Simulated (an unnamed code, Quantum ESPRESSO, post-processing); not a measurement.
**Work function of Ru(0001), 4 layers, one monolayer of Si on top sites**

The cell holds 5 atoms: 4 Ru and 1 Si. Cell: a = 2.700 Å, b = 2.700 Å, c = 25.415 Å, α = 90.0°, β = 90.0°, γ = 60.0°. It derives from Ru. Vacuum lies along c.

```
CELL_PARAMETERS angstrom
2.70000 0.00000 0.00000
1.35000 2.33827 0.00000
0.00000 0.00000 25.41520
ATOMIC_POSITIONS crystal
Ru 0.66667 0.66667 0.82644
Ru 0.00000 0.00000 0.91057
Ru 0.66667 0.66667 0.99454
Ru 0.00000 0.00000 0.07836
Si 0.00000 0.00000 0.17356
```

```yaml
method: plane-wave DFT, PBE, GBRV ultrasoft pseudopotentials (and 5 further levels or steps)
program: unnamed code, Quantum ESPRESSO 7.5 and post-processing
settings_of_one_run: cutoff 40 Ry, smearing, Marzari-Vanderbilt smearing, smearing width 0.02 Ry, assume isolated esm, esm bc bc1, SCF threshold 1.00e-7 Ry, gbrv-pbe-1.5 potentials, 12×12×1 k-mesh, mpi ranks 4, pools 4, omp threads 1
notes: The program’s warnings: large negative density.
covered_face_by_esm: 4.33 eV
covered_face_by_dft: 4.34 eV
```

At the first level (PBE, GBRV ultrasoft) the work function comes to 4.33 eV on the upper face and 5.11 eV on the lower. Over the levels tried the upper face spans 4.33 eV (QE PBE GBRV, ESM bc1) to 4.44 eV (QE vdW-DF-cx GBRV ultrasoft, ESM bc1).

Wall times in the study that this comes from, which may hold more runs than are used here (SiRu4, 5 atoms, k-mesh 12×12×1), on shared hosts:

| program | run | level | cutoff | hardware | wall time |
| --- | --- | --- | --- | --- | --- |
| unnamed code | relaxation of atoms | PBE | 420 eV | 4 threads of Arm Neoverse V2 | 11 s |

[Logs are printed without paths, hosts, clocks, repeated set-up lines and the standing remarks that a program may print on its own settings, such as how far it seeks lower states.]

[Hosts, paths, dates, database ids (printed as entryN), source tags and the programs' standing remarks are cut or masked in the printed files.]

[Maps of the electrostatic potential energy from the unnamed code leave out the sawtooth potential of an applied field or a dipole correction, so their vacuum need not be flat; planar profiles and work functions include it.]
